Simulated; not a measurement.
**What other settings do to the phonons of HgO (model cell, started as CsCl type)**

Wanted: the effect of changed and faulty phonon settings on HgO (model cell, started as CsCl type).

Program: an electronic-structure code. Level of theory: DFT PBEsol, scalar-relativistic, plane waves, PAW. Results are calculated unless marked as measured.

The structure was built from a prototype and need not be the compound's stable phase.

**1. The structure**

The structure is cubic, space group Pm-3m (No. 221). The conventional cell has a = 2.963 Å, b = 2.963 Å, c = 2.963 Å, α = 90.00°, β = 90.00°, γ = 90.00°. Nearest to Hg lie 8 O at 2.57 Å. Nearest to O lie 8 Hg at 2.57 Å. Farther neighbours and most contacts between anions are not listed.

**2. Modes at Γ**

The cell comes from relaxations at this level that are not shown. The zone centre comes first: it holds the modes that light can see, as far as symmetry allows. No field response is asked, since the mesh shows no gap.

input.yaml reads:

```yaml
crystal:
  lattice:
    - [2.9628821257, 0.0, 0.0]
    - [0.0, 2.9628821257, 0.0]
    - [0.0, 0.0, 2.9628821257]
  atoms:
    - { symbol: Hg, position: [0.0, 0.0, 0.0] }
    - { symbol: O, position: [0.5, 0.5, 0.5] }
kpoints:
  mp_grid: { grid: [12, 12, 12] }
hamiltonian:
  xc: pbesol
scf:
  occupations: { method: methfessel_paxton, width: 0.15 }
output:
  eigenvalues: true
phonons:
  method: dfpt
```

Command:

```
$ dft run input.yaml --threads 4 --pin off --max-ram 7168MiB --backend cpu --events-out ev --progress --plain --runs-dir out
```

Numbers of over 12 decimals in the logs are rounded to 6 here.

Log:

```text
Engine: dft, x86_64-unknown-linux-gnu
Pseudopotentials: kind: paw
Pseudopotential: Hg, paw, valence charge 20, recommended cutoff 420 eV (normal), Hg.paw
Pseudopotential: O, paw, valence charge 6, recommended cutoff 420 eV (normal), O.paw
Functional definition: PBEsol
  exchange = pbesol_x
  correlation = pbesol_c
Crystal: 2 atoms, lattice volume = 26.010 Å³
Basis set: ecut = 420 eV, 485 PW (Γ), exchange–correlation on 40×40×40 points (8 copies of the dense FFT grid, shifted against one another)
Bands: 17, of which v1, the nominal top of the filled ones, is band 13 counted from 1 (12 counted from 0)
Symmetry: 48 space group operations
k-points: 196 of 1728 (irreducible under 8 space group operations, time reversal used)
Non-local potential: Hg, projectors of the file, l = 0: 3, l = 1: 2, l = 2: 2, l = 3: 1
Non-local potential: O, projectors of the file, l = 0: 2, l = 1: 2, l = 2: 1
PAW form: soft (Blöchl's): semilocal exchange-correlation on the pseudo side does not see the compensation charge
PAW frozen core: Hg, regenerated for the run's functional, and the local potential with it (the file was generated under x = pbe(κ = 0.804, μ = 0.219515), c = pbe(β = 0.066725))
PAW frozen core: O, regenerated for the run's functional, and the local potential with it (the file was generated under x = pbe(κ = 0.804, μ = 0.219515), c = pbe(β = 0.066725))
PAW one-centre angular grid: Hg, 590 points (default); XC on 64 Gauss nodes
PAW one-centre angular grid: O, 110 points (default); XC on 64 Gauss nodes
Initial density: superposition of atomic densities (neutral atoms: chi_scale 0, normalization atom), corrected by the library's trained network
Initial wavefunctions: pseudopotential atomic-orbital guess
Functional: x = pbesol(κ = 0.804, μ = 0.123457), c = pbesol(β = 0.046)
SCF iter   1: F=—  HF=-14226.157588 eV  |F-HF|=—  |Δ(HF+E_count)|=         —  Δρ=8.76e-3  dr2=1.43e-2  ethr=1.77e-3  ⟨swp⟩=4.5  Hψ=13982  notcnv=0
preconditioner: auto → none  [metal: Δε(μ)=0.036 eV  Ē_g=14.473 eV  σ=0.150 eV  W_gap=0.20  n_scr=6 (ndim 8)  ℏωp=30.9 eV  f_vac=0.000  D(μ)=0.70/eV (n_scr^D=6)  sad-step TF]
SCF iter   2: F=—  HF=-14226.155223 eV  |F-HF|=—  |Δ(HF+E_count)|=   2.36e-3  S|Δr|=    0.00e0  Δρ=4.90e-3  dr2=4.87e-3  ethr=5.49e-5  ⟨swp⟩=1.0  Hψ=4900  notcnv=0
SCF iter   3: F=—  HF=-14226.153957 eV  |F-HF|=—  |Δ(HF+E_count)|=   1.27e-3  S|Δr|=    0.00e0  Δρ=4.22e-4  dr2=2.44e-5  ethr=1.87e-5  ⟨swp⟩=2.0  Hψ=5104  notcnv=0
SCF iter   4: F=—  HF=-14226.153954 eV  |F-HF|=—  |Δ(HF+E_count)|=   2.98e-6  S|Δr|=    0.00e0  Δρ=1.69e-4  dr2=6.01e-6  ethr=9.38e-8  ⟨swp⟩=2.2  Hψ=5284  notcnv=0
SCF iter   5: F=—  HF=-14226.153965 eV  |F-HF|=—  |Δ(HF+E_count)|=   1.12e-5  S|Δr|=    0.00e0  Δρ=1.74e-5  dr2=5.21e-8  ethr=2.31e-8  ⟨swp⟩=2.2  Hψ=5233  notcnv=0
SCF iter   6: F=—  HF=-14226.153958 eV  |F-HF|=—  |Δ(HF+E_count)|=   6.59e-6  S|Δr|=    0.00e0  Δρ=2.25e-6  dr2=7.17e-10  ethr=2.00e-10  ⟨swp⟩=2.0  Hψ=5107  notcnv=0
SCF iter   7: F=-14226.153958 eV  HF=-14226.153958 eV  |F-HF|=1.82e-12  |Δ(HF+E_count)|=  1.02e-10  S|Δr|=    0.00e0  Δρ=1.15e-7  dr2=1.91e-12  ethr=1.00e-12  ⟨swp⟩=4.0  Hψ=15501  notcnv=0
the search or the solves at the SCF's close seem to have found levels that the self-consistency loop had missed (the run counts 3). By its estimate they hold under 1e-12 electrons; where the run keeps them, the occupations were computed again with them
SCF 1 converged in 7 iterations: F = -14226.153958 eV  dr2 = 1.91e-12
  greatest PAW one-centre occupation: 1.000 electrons in one spin orbital (limit 2), on the Hg atom at site 0 (counted from 0), in its partial waves of l = 0
DFPT response loops at Γ: preconditioner auto → Kerker (q_TF=auto, 2.728 Å⁻¹) (partly filled bands, converged f_vac=0.000); β = 1.00, the filter's whole step (`scf.mixing.beta` (0.50) is not read by the response loops under this deck's `scf.mixing.preconditioner`; to damp them name `kerker` or `kerker_dos`, under which they read `scf.mixing.beta`, and type it under 1.00, their step now; both keys bind the ground state too); Broyden in place of MSR1
SCF converged after 7 iterations
Stability not checked: this state was not tested for a lower state beside it, because cold or Methfessel-Paxton smearing, or corrected tetrahedra, fill the levels in a way that the test cannot read (fill_not_monotonic; see scf.lower_state_search)
Free energy (F): -14226.153958 eV
Harris-Foulkes:  -14226.153958 eV  (|F-HF|=1.82e-12)
Internal energy: -14226.155674 eV  (E = F + TS)
E sigma→0 (E₀):  -14226.154387 eV
Entropy (-TS):   0.001716 eV (0.858 meV/atom)
Fermi energy:    14.775354 eV
--- Per-component energies (eV) ---
  E_band       = -319.971669
  E_kinetic    = 773.878031
  E_local      = -2432.663957  (includes V_loc(G=0)·N_el)
  E_nonlocal   = 127.475036
  E_hartree    = 1020.433063
  E_xc         = -290.052793
  E_vxc        = -352.943113  (∫ρ·V_xc dr)
  E_paw        = -9951.833867  (= ΣΔE_a)
  E_vpaw       = -476.586928  (= ΣTr[D̂ρ^β])
  E_aug_tail   = 0.003117  (compensation charges beyond the density's cutoff)
  E_ewald      = -3473.758242
  E_core_change = 0.363939  (= ΣΔE_core)
  E_smearing   = 0.001716  (= −TS)
  E_closure    = 0.000000  (closes the sum)
  Σ components = -14226.153958   (vs F -14226.153958, Δ=0.00e0)
--- Band table (eV; the first three rows and the last of 196) ---
  k-point 0: bands = [... 9 lower, 10.0030, 11.3613, 13.4017, 13.4017, 13.4017, 29.9959, 29.9959, 30.0337]
  k-point 1: bands = [... 9 lower, 10.0083, 11.0237, 13.5222, 13.5222, 13.7917, 28.3634, 29.8594, 29.9881]
  k-point 2: bands = [... 9 lower, 10.0228, 10.5238, 13.8244, 13.8244, 14.5536, 26.4578, 29.4937, 29.8278]
  k-point 195: bands = [... 9 lower, 10.6810, 14.5765, 14.5765, 14.5765, 20.0813, 20.0813, 20.0813, 20.8682]
--- Phonons (Γ-DFPT): 2 representative perturbations + reference, on 196 of 1728 k-points (Σ response iterations 6) ---
  k mesh reduced under 8 symmetry operations, with k and −k counted as one. Each operation leaves every solved perturbation unchanged. A smaller set is not used because it would not reduce the number of displacements times k-points to solve
  ASR residual: 5.899e-5 → 0.000e0 eV/Å²; symmetrization residual: 1.584e-6 eV/Å²
  ASR residual per site (eV/Å²): 5.90e-5 3.20e-5
  Γ frequencies (cm⁻¹): 0.00 0.00 0.00 84.46 84.46 84.46
  non-analytic LO–TO correction: not included (Born effective charges unavailable; polar crystals: no LO–TO splitting at Γ)
```

Wall time 3.5 s (4 threads of Intel Xeon 6975P-C (Granite Rapids), shared host); peak memory 0.57 GiB.

Numbers from this step:

| Quantity | Value |
| --- | --- |
| volume per atom | 13.01 Å³ |
| gap on the k-mesh | 0 eV |
| sum-rule residual before enforcement | 5.90e-5 eV/Å² |
| point group | m-3m |
| highest optical mode at the zone centre (no LO-TO term) | 84.46 cm⁻¹ |
| lowest optical zone-centre mode | 84.46 cm⁻¹ |

Patterns of degenerate modes are one choice out of their space. The modes at Γ (shares of kinetic energy by element, %):

| mode | frequency (cm⁻¹) | symmetry | Hg % | O % |
| --- | --- | --- | --- | --- |
| 1 | 0.0 | acoustic | 93 | 7 |
| 2 | 0.0 | acoustic | 93 | 7 |
| 3 | 0.0 | acoustic | 93 | 7 |
| 4 | 84.5 | T1u | 7 | 93 |
| 5 | 84.5 | T1u | 7 | 93 |
| 6 | 84.5 | T1u | 7 | 93 |

Displacements in mode 6 (84.5 cm⁻¹), the largest set to 1:
```
Hg1  0.00  0.00 -0.08
O2   0.00  0.00  1.00
```

Before it was imposed, the acoustic sum rule was missed by 5.9e-5 eV/Å². Small misses are needed for a sound result but don't prove that mesh and cutoff are converged. The lowest optical mode is real, 84.5 cm⁻¹.

**3. The dispersion**

Stability and thermal properties need the whole zone. Linear response on a 4×4×4 q mesh gives force constants as far as a supercell of that size would.

input.yaml, as its differences from that of step 2:

```diff
@@ -18 +18,8 @@
   method: dfpt
+  qmesh: [4, 4, 4]
+  temperatures: { t_max: 1000, t_step: 50 }
+  qpath:
+    path:
+      - [[0.0, 0.0, 0.0], [0.0, 0.5, 0.0], [0.5, 0.5, 0.0], [0.0, 0.0, 0.0], [0.5, 0.5, 0.5], [0.0, 0.5, 0.0]]
+      - [[0.5, 0.5, 0.5], [0.5, 0.5, 0.0]]
+    npoints: 10
```

Log:

```text
[...]
Crystal: 2 atoms, lattice volume = 26.010 Å³
Basis set: ecut = 420 eV, 485 PW (Γ), exchange–correlation on 40×40×40 points (8 copies of the dense FFT grid, shifted against one another)
Bands: 17, of which v1, the nominal top of the filled ones, is band 13 counted from 1 (12 counted from 0)
Symmetry: 48 space group operations
k-points: 84 of 1728
[...]
SCF iter   1: F=—  HF=-14226.157588 eV  |F-HF|=—  |Δ(HF+E_count)|=         —  Δρ=8.76e-3  dr2=1.43e-2  ethr=1.77e-3  ⟨swp⟩=4.4  Hψ=5991  notcnv=0
[...]
SCF iter   7: F=-14226.153958 eV  HF=-14226.153958 eV  |F-HF|=7.28e-12  |Δ(HF+E_count)|=  9.09e-11  S|Δr|=    0.00e0  Δρ=1.14e-7  dr2=1.87e-12  ethr=1.00e-12  ⟨swp⟩=4.0  Hψ=6642  notcnv=0
[...]
SCF 1 converged in 7 iterations: F = -14226.153958 eV  dr2 = 1.87e-12
[...]
iter 1 solved again at ethr=1.46e-8 eV; its pass at ethr=3.10e-3 eV (dr2=3.81e-6 eV) is discarded
SCF iter   1: F=—  HF=-14226.153956 eV  |F-HF|=—  |Δ(HF+E_count)|=         —  Δρ=1.88e-7  dr2=6.43e-12  ethr=1.46e-8  ⟨swp⟩=3.0  Hψ=10024  notcnv=0
eigensolver tolerance schedule: the retry pair's looser diagonalisation over-reported the residual by 592216.26 of it (diagonalisation noise at an unbounded share of the residual, at the tolerance the schedule requests for it); recorded, not acted on — ethr = c·dr2/N_el stays at c = 1.0e-1
[...]
SCF iter   2: F=—  HF=-14226.153958 eV  |F-HF|=—  |Δ(HF+E_count)|=   2.39e-6  S|Δr|=    0.00e0  Δρ=6.93e-8  dr2=3.80e-13  ethr=1.00e-12  ⟨swp⟩=5.9  Hψ=5928  notcnv=0
SCF iter   3: F=-14226.153958 eV  HF=-14226.153958 eV  |F-HF|=5.46e-12  |Δ(HF+E_count)|=  1.09e-11  S|Δr|=    0.00e0  Δρ=3.23e-8  dr2=6.78e-14  ethr=1.00e-12  ⟨swp⟩=1.0  Hψ=3193  notcnv=0
SCF 2 converged in 3 iterations: F = -14226.153958 eV  dr2 = 6.78e-14
phonons: the bands overlap, so this run is a metal and interpolates without the dipole-dipole term. If the crystal is really an insulator or semiconductor, its LO-TO splitting is missing
NSCF: frozen V_eff on 84 k-points
[...]
DFPT response loops at q = (0, 0, 0) (fractional): preconditioner auto → Kerker (q_TF=auto, 2.728 Å⁻¹) (partly filled bands, converged f_vac=0.000); β = 1.00, the filter's whole step (`scf.mixing.beta` (0.50) is not read by the response loops under this deck's `scf.mixing.preconditioner`; to damp them name `kerker` or `kerker_dos`, under which they read `scf.mixing.beta`, and type it under 1.00, their step now; both keys bind the ground state too); Broyden in place of MSR1
[...]
SCF converged after 7 iterations
[...]
Free energy (F): -14226.153958 eV
[...]
Internal energy: -14226.155674 eV  (E = F + TS)
E sigma→0 (E₀):  -14226.154387 eV
Entropy (-TS):   0.001716 eV (0.858 meV/atom)
Fermi energy:    14.775354 eV
[...]
--- Band table (eV; the first three rows and the last of 84) ---
  k-point 0: bands = [... 9 lower, 10.0030, 11.3613, 13.4017, 13.4017, 13.4017, 29.9959, 29.9959, 30.0337]
  k-point 1: bands = [... 9 lower, 10.0083, 11.0237, 13.5222, 13.5222, 13.7917, 28.3634, 29.8594, 29.9881]
  k-point 2: bands = [... 9 lower, 10.0228, 10.5238, 13.8244, 13.8244, 14.5536, 26.4578, 29.4937, 29.8278]
  k-point 83: bands = [... 9 lower, 10.6810, 14.5765, 14.5765, 14.5765, 20.0813, 20.0813, 20.0813, 20.8682]
--- Phonons (Γ-DFPT): 2 representative perturbations + reference (Σ response iterations 6) ---
  ASR residual: 6.352e-5 → 0.000e0 eV/Å²; symmetrization residual: 2.646e-6 eV/Å²
  ASR residual per site (eV/Å²): 6.35e-5 2.86e-5
  Γ frequencies (cm⁻¹): 0.00 0.00 0.00 84.46 84.46 84.46
--- Phonons (arbitrary-q DFPT): 10 irreducible q on the 4×4×4 mesh ---
  q = [0.0000, 0.0000, 0.0000] (star 1, of the zone-centre solve; hermiticity 1.36e-5, symmetrization 3.76e-11): -0.00 0.00 0.00 84.46 84.46 84.46
  q = [0.0000, 0.0000, 0.2500] (star 6, 4 solved perturbations in 1848 linear systems a pass and spin channel, the states on 588 of 1728 k-point pairs; hermiticity 5.00e-7, symmetrization 1.16e-13): -145.84 -145.84 8.60 8.60 99.92 309.34
[...]
q = [0.0000, 0.2500, -0.5000] (star 12, 6 solved perturbations on 588 of 1728 k-point pairs; hermiticity 4.81e-7, symmetrization 4.10e-8): -240.39 -43.02 70.82 118.18 188.82 342.12
[...]
sum rule: each row above includes the acoustic sum rule's correction from the zone centre's row sums; it moved no ω² by more than (0.70 cm⁻¹)²
  mesh force constants: q→R imaginary residual 2.07e-18; ASR residual 6.352e-5 → 0.000e0 eV/Å²; symmetrization residual 3.553e-15 eV/Å²
  interpolated dispersion: 62 rows × 6 modes
  density of states and harmonic sums: on the 24×24×24 q-mesh, interpolated from the force constants of a 4×4×4 supercell (no non-analytic term)
  largest difference from the sums on the solved wave vectors: F 3.68e-2 eV, S 4.30e-5 and C_V 1.57e-5 eV/K
  zero-point energy: 0.041749 eV/cell   skipped modes (ω ≤ 0): 675, of them read as no rigid motion or as one in doubt: 672 (1.474e0 modes/cell left out, lowest -241.38 cm⁻¹)   left out of the sums: 2.46e-1 of the cell's modes: C_V's classical limit lies that fraction below 3 k_B per atom; for a crystal, a wire or a layer, F and S can be off by more, and a phonons.interpolated_qmesh denser along its periods is the remedy for the sampling
```

Run time: 95 s. Hardware: 4 threads; peak memory 1.3 GiB; 5.9 min of CPU time.

Numbers from this step:

```
sum-rule residual before enforcement                    : 6.35e-5 eV/Å²
lowest frequency on the path                            : -241.4 cm⁻¹
highest frequency on the path or at a solved wavevector : 371.1 cm⁻¹
lowest mode on the q mesh (acoustic modes at Γ apart)   : -240.4 cm⁻¹
```

Frequencies (cm⁻¹) solved at each irreducible wavevector; negative means imaginary. Frequencies by wavevector, by row:

| q in reciprocal lattice units | star | mode 1 | mode 2 | mode 3 | mode 4 | mode 5 | mode 6 |
| --- | --- | --- | --- | --- | --- | --- | --- |
| 0 0 0 | 1 | 0 | 0 | 0 | 84.5 | 84.5 | 84.5 |
| 0 0 0.25 | 6 | -145.8 | -145.8 | 8.6 | 8.6 | 99.9 | 309.3 |
| 0 0 -0.5 | 3 | -232.4 | -232.4 | -20.9 | -20.9 | 140 | 371.1 |
| 0 0.25 0.25 | 12 | -196.5 | -29.9 | 70.6 | 94.9 | 230.1 | 282.2 |
| 0 0.25 -0.5 | 12 | -240.4 | -43 | 70.8 | 118.2 | 188.8 | 342.1 |
| 0 -0.5 -0.5 | 3 | -240.4 | -56 | 97.4 | 97.4 | 304.7 | 304.7 |
| 0.25 0.25 0.25 | 8 | 66.8 | 66.8 | 87 | 157.1 | 157.1 | 267 |
| 0.25 0.25 -0.5 | 12 | -88.7 | 63 | 67.3 | 106.3 | 172.7 | 310.9 |
| 0.25 -0.5 -0.5 | 6 | -116.2 | 59.1 | 97.3 | 97.3 | 260.4 | 260.4 |
| -0.5 -0.5 -0.5 | 1 | 98 | 98 | 98 | 190.9 | 190.9 | 190.9 |

Symmetry leaves 10 wavevectors to solve. The lowest mode among them, the acoustic zeros apart, lies at q = (0, -0.5, -0.5) and is imaginary, 240.4i cm⁻¹, so the energy falls along it.

**4. Test: finite displacements in the unit cell alone**

The change under test: finite displacements in the unit cell alone. Against the base run the input also has a cap on SCF iterations.

input.yaml, the sections that differ from step 3:

```yaml
scf:
  occupations: { method: methfessel_paxton, width: 0.15 }
  max_iter: 60
phonons:
  method: fd
# crystal, kpoints, hamiltonian, output: as in step 3
```

Log:

```text
Error: invalid value for `phonons.supercell`: required by the finite-displacement method on a deck with neither qmesh nor qpoints — the diagonal repeat sets the real-space truncation of the force constants; set supercell: [n1, n2, n3], or qmesh: [n1, n2, n3] to solve the wavevectors of that mesh each in its own smallest supercell, or method: dfpt for the supercell-free response
```

Wall time 0.02 s (4 threads); peak memory 0.042 GiB.

The program refused the input before any cycle.

The program's message: “Error: invalid value for `phonons.supercell`: required by the finite-displacement method on a deck with neither qmesh nor qpoints — the diagonal repeat sets the real-space truncation of the force cons …”

The fault put into the input: finite displacements without a supercell.

**5. Test: SCF threshold 1e-07 eV**

The change under test: SCF threshold 1e-07 eV. Left out, the threshold of a response run is 1e-10 eV or tighter, since second derivatives need a tighter ground state than energies do; the typed value is looser. Against the base run the input also has a 2×2×2 q mesh.

input.yaml, the sections that differ from step 4:

```yaml
scf:
  occupations: { method: methfessel_paxton, width: 0.15 }
  convergence: { dr2_threshold: 1.0e-07 }
phonons:
  method: dfpt
  qmesh: [2, 2, 2]
  temperatures: { t_max: 1000, t_step: 50 }
  qpath:
    path:
      - [[0.0, 0.0, 0.0], [0.0, 0.5, 0.0], [0.5, 0.5, 0.0], [0.0, 0.0, 0.0], [0.5, 0.5, 0.5], [0.0, 0.5, 0.0]]
      - [[0.5, 0.5, 0.5], [0.5, 0.5, 0.0]]
    npoints: 10
# crystal, kpoints, hamiltonian, output: as in step 4
```

Log:

```text
[...]
Crystal: 2 atoms, lattice volume = 26.010 Å³
Basis set: ecut = 420 eV, 485 PW (Γ), exchange–correlation on 40×40×40 points (8 copies of the dense FFT grid, shifted against one another)
Bands: 17, of which v1, the nominal top of the filled ones, is band 13 counted from 1 (12 counted from 0)
Symmetry: 48 space group operations
k-points: 84 of 1728
[...]
SCF iter   1: F=—  HF=-14226.157588 eV  |F-HF|=—  |Δ(HF+E_count)|=         —  Δρ=8.76e-3  dr2=1.43e-2  ethr=1.77e-3  ⟨swp⟩=4.4  Hψ=5991  notcnv=0
[...]
SCF iter   5: F=-14226.153958 eV  HF=-14226.153958 eV  |F-HF|=3.87e-8  |Δ(HF+E_count)|=   1.51e-6  S|Δr|=    0.00e0  Δρ=1.74e-5  dr2=5.22e-8  ethr=3.85e-10  ⟨swp⟩=6.6  Hψ=9497  notcnv=0
SCF 1 converged in 5 iterations: F = -14226.153958 eV  dr2 = 5.22e-8
[...]
SCF iter   2: F=-14226.153958 eV  HF=-14226.153958 eV  |F-HF|=3.23e-9  |Δ(HF+E_count)|=   6.86e-9  S|Δr|=    0.00e0  Δρ=6.61e-6  dr2=6.40e-9  ethr=2.03e-10  ⟨swp⟩=4.0  Hψ=4119  notcnv=0
SCF 2 converged in 2 iterations: F = -14226.153958 eV  dr2 = 6.40e-9
[...]
SCF converged after 5 iterations
[...]
Free energy (F): -14226.153958 eV
[...]
Internal energy: -14226.155674 eV  (E = F + TS)
E sigma→0 (E₀):  -14226.154387 eV
Entropy (-TS):   0.001715 eV (0.858 meV/atom)
Fermi energy:    14.775545 eV
[...]
--- Band table (eV; the first three rows and the last of 84) ---
  k-point 0: bands = [... 9 lower, 10.0029, 11.3613, 13.4019, 13.4019, 13.4019, 29.9960, 29.9960, 30.0338]
  k-point 1: bands = [... 9 lower, 10.0082, 11.0237, 13.5224, 13.5224, 13.7918, 28.3634, 29.8594, 29.9881]
  k-point 2: bands = [... 9 lower, 10.0228, 10.5239, 13.8246, 13.8246, 14.5538, 26.4579, 29.4937, 29.8278]
  k-point 83: bands = [... 9 lower, 10.6809, 14.5766, 14.5766, 14.5766, 20.0813, 20.0813, 20.0813, 20.8681]
[...]
ASR residual: 1.359e-2 → 0.000e0 eV/Å²; symmetrization residual: 1.167e-7 eV/Å²
  ASR residual per site (eV/Å²): 8.93e-3 1.36e-2
  Γ frequencies (cm⁻¹): 0.00 0.00 0.00 84.48 84.48 84.48
--- Phonons (arbitrary-q DFPT): 4 irreducible q on the 2×2×2 mesh ---
[...]
interpolated dispersion: 62 rows × 6 modes
[...]
```

The job ended after 21 s (4 threads; peak memory 0.77 GiB; 76 s of CPU time).

This step gave:

```yaml
sum_rule_residual_before_enforcement: 0.01359 eV/Å²
lowest_frequency_on_the_path: -240.4 cm⁻¹
highest_optical_mode_at_the_zone_centre_no_lo_to_term: 84.48 cm⁻¹
lowest_optical_zone_centre_mode: 84.48 cm⁻¹
```

(Part 1 of 2 ends here.)

[Logs are printed without paths, hosts, clocks, repeated set-up lines and the standing remarks that a program may print on its own settings, such as how far it seeks lower states.]

[Hosts, paths, dates, database ids (printed as entryN), source tags and the programs' standing remarks are cut or masked in the printed files.]
